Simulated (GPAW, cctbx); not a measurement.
# How far are the atoms of Sn4TeSe3 from free atoms?

Question: by how much does bonding change the structure factors of Sn4TeSe3?

The cell is our own: ordered rocksalt alloy in the eight-atom cube, 3 of 4 Te sites given to Se. All numbers below are calculated.

**1. Relax the structure**

The density hangs on the geometry, so cell and atoms are relaxed first, with the symmetry held. The cutoff is set higher than for the density because stress converges slowly with plane waves.

Settings: GPAW 26.7.0, PBE, 650 eV, 4×4×4 k-points, Fermi–Dirac width 0.02 eV, BFGS to 0.02 eV/Å.

```text
cell
1.0
     6.155000000    0.000000000    0.000000000
     0.000000000    6.155000000    0.000000000
     0.000000000    0.000000000    6.155000000
Se Sn Te
3 4 1
Direct
0.000000000 0.000000000 0.500000000
0.000000000 0.500000000 0.000000000
0.500000000 0.000000000 0.000000000
0.500000000 0.000000000 0.500000000
0.500000000 0.500000000 0.000000000
0.000000000 0.000000000 0.000000000
0.000000000 0.500000000 0.500000000
0.500000000 0.500000000 0.500000000
```

```console
$ OMP_NUM_THREADS=1 mpirun -n 4 gpaw python run.py > gpaw.log
```

```text
BFGS:    0      -32.820277        0.052613
BFGS:    1      -32.820391        0.050368
BFGS:    2      -32.821610        0.001442
cell  6.1415 6.1415 6.1415  90.00 90.00 90.00
volume 231.641 A^3, largest force 0.000 eV/A, largest stress 0.01 GPa
```

After 2 steps the volume has changed by -0.7 % and the energy by -0.001 eV; the largest stress left is 0.01 GPa. It took 1.7 min on 4 cores of Arm Neoverse N1 (shared host), peak memory 1.1 GiB.

Relaxed structure: Pm-3m (no. 221), a = 6.1415 Å, b = 6.1415 Å, c = 6.1415 Å, α = 90.00°, β = 90.00°, γ = 90.00°.

| atom | mult. | x | y | z |
| --- | --- | --- | --- | --- |
| Te1 | 1 | 1/2 | 1/2 | 1/2 |
| Sn1 | 3 | 1/2 | 0 | 1/2 |
| Sn2 | 1 | 0 | 0 | 0 |
| Se1 | 3 | 0 | 0 | 1/2 |

**2. Density and charge transfer**

X-rays see the whole electron density, so the PAW density is rebuilt with its core regions. Subtracting spherical free atoms from the same code cancels the cores and leaves the deformation density Δρ, the part due to bonding.

Settings: PBE, 600 eV, 4×4×4 k-points, Fermi–Dirac width 0.02 eV; primitive cell of 8 atoms.

```console
$ OMP_NUM_THREADS=1 mpirun -n 4 gpaw python run.py > gpaw.log
```

```text
|iter:   1|       0s |  -33.349129 | -0.01 |       |
|iter:   2|       3s |  -33.228305 | -1.84 | -1.33 |
|iter:   3|       7s |  -32.813058 | -1.80 | -1.38 |
...
|iter:   7|      22s |  -32.820529c| -6.05 | -3.40 |
|iter:   8|      26s |  -32.820529c| -6.96 | -4.00 |
|iter:   9|      29s |  -32.820530c| -7.94c| -4.61c|
```

```text
grid (70, 70, 70)  electrons 354.000  moved by bonding 1.284 e
deformation density beyond 0.5 A of the nuclei: max 0.043, min -0.031 e/A^3
atom        x       y       z   Voronoi charge  moment
Te1    0.5000  0.5000  0.5000     -0.131       0.00
Sn2    0.5000  0.0000  0.5000      0.214       0.00
Sn3    0.5000  0.5000  0.0000      0.214       0.00
Sn4    0.0000  0.0000  0.0000      0.265       0.00
Sn5    0.0000  0.5000  0.5000      0.214       0.00
Se6    0.0000  0.0000  0.5000     -0.258       0.00
Se7    0.0000  0.5000  0.0000     -0.258       0.00
Se8    0.5000  0.0000  0.0000     -0.258       0.00
mean inner potential of superposed free atoms 15.737 V
total magnetic moment 0.000 muB
```

Deformation density in a plane through the shortest contact of the Te atom at the origin, in 0.01 e/Å³ (clipped at ±99); x from -1.6 to 4.7 Å, y from 2.4 down to -2.4 Å:

```text
  1  -1  -2   0   1  -1  -2   0   2   2   1   0   0   2   2   1
  0  -1  -1   1   1   0  -1  -1   0   1   3   4   3   2   1   0
  0   0   1   3   4   2   0   0   0   0   2   3   3   1   0   0
  0   0   1   3   4   2   1   0  -1  -1   0   1   0  -1  -1   0
  1   1   0   0   0   0   1   1   0  -1  -2   0  -2  -2  -1   1
  3   3   0  -2   .  -2   1   3   2  -1   1   .   0  -1   1   3
  4   4   0   .   .   0   2   4   3   0   2   .   .   1   2   4
  3   3   0  -2   .  -2   1   3   2  -1   1   .   0  -1   1   3
  1   1   0   0   0   0   1   1   0  -1  -2   0  -2  -2  -1   1
  0   0   1   3   4   2   1   0  -1  -1   0   1   0  -1  -1   0
  0   0   1   3   4   2   0   0   0   0   2   3   3   1   0   0
  0  -1  -1   1   1   0  -1  -1   0   1   3   4   3   2   1   0
  1  -1  -2   0   1  -1  -2   0   2   2   1   0   0   2   2   1
```

Atoms in or within 0.15 Å of the plane: Te (0.0, 0.0), Sn (3.1, 0.0) Å. Dots mark points within about 0.45 Å of a nucleus; large values next to them are atomic features.

Se gains most (-0.26 e) and Sn loses most (+0.23 e), in averages over each element's sites, as electronegativity suggests. Such charges fall far short of formal ones, since overlapping free atoms already put density on their neighbours. Along the shortest contact from the Te atom at the map's origin, Te–Sn at 3.07 Å, Δρ is +0.04 e/Å³ at the midpoint and highest, +0.04, 1.36 Å from Te (points within 0.5 Å of a nucleus left out): little piles up between the atoms. At the midpoints of other shortest contacts it is +0.03 (Sn–Se, 3.07 Å) e/Å³. Point values carry grid noise of about 0.01 e/Å³. The run needed 9 iterations, 45 s.

**3. Structure factors**

The Fourier components of Δρ, added to those of the free atoms, give the static X-ray structure factors; the Mott–Bethe relation turns them into the Fourier components V of the potential that fast electrons feel.

```text
static structure factors of the conventional cell: F in electrons, V (Mott-Bethe) in volts
   h  k  l      d  |F| table  |F| free   |F| DFT   change   |V| free  |V| DFT  change %
   0  1  0  6.1415    17.085    17.109    17.070   -0.039     0.665    0.694      4.3
   0  1  1  4.3427    16.402    16.428    16.355   -0.073     0.587    0.614      4.6
   1  1  1  3.5458    41.227    41.236    40.648   -0.587     1.185    1.331     12.3
   0  2  0  3.0707   299.845   299.975   300.291    0.316    10.080   10.021     -0.6
   0  2  1  2.7466    15.027    15.036    14.996   -0.040     0.442    0.448      1.3
   1  2  1  2.5073    14.681    14.690    14.637   -0.053     0.412    0.418      1.6
   0  2  2  2.1713   271.283   271.282   271.040   -0.242     7.717    7.739      0.3
   1  2  2  2.0472    13.810    13.832    13.793   -0.039     0.346    0.349      0.9
   0  3  0  2.0472    13.810    13.832    13.898    0.066     0.346    0.340     -1.6
   0  3  1  1.9421    13.560    13.587    13.650    0.064     0.329    0.325     -1.4
   1  3  1  1.8517    34.965    34.932    35.255    0.323     0.751    0.729     -2.9
   2  2  2  1.7729   251.580   251.436   251.072   -0.364     6.379    6.401      0.4
   0  3  2  1.7033    12.896    12.930    12.955    0.025     0.291    0.290     -0.5
   1  3  2  1.6414    12.697    12.732    12.755    0.023     0.281    0.280     -0.4
```

The largest X-ray change is -0.59 e on 111, 1.4 % of |F|. For electrons V goes as (Z − F)/g², so a change of F counts against Z − F, which is small at low angle and wherever the atoms' terms cancel: |V| of 111 moves by +12.3 % (1.19 to 1.33 V) against -1.4 % in |F|. The last three rows still change by up to 0.36 e; the table stops while the angles are still low. The tabulated Hartree–Fock atoms differ from the free DFT atoms by up to 0.14 e, so the choice of reference atom matters too.

**4. Answer**

Bonding moves 1.28 e in the primitive cell of Sn4TeSe3 and changes the structure factors of the conventional cell in the table above by at most 0.59 e (111, 1.4 %). The shortest bond, Te–Sn, has Δρ = +0.04 e/Å³ at its midpoint. Limits: static density, frozen cores, no spin–orbit coupling.

[Outputs are excerpts: Python notices, other lines and further rows are left out; steps that failed or that the build refused (PBEsol, TPSS) are not shown.]

[Logs are printed without paths, hosts, clocks, repeated set-up lines and the standing remarks that a program may print on its own settings, such as how far it seeks lower states.]
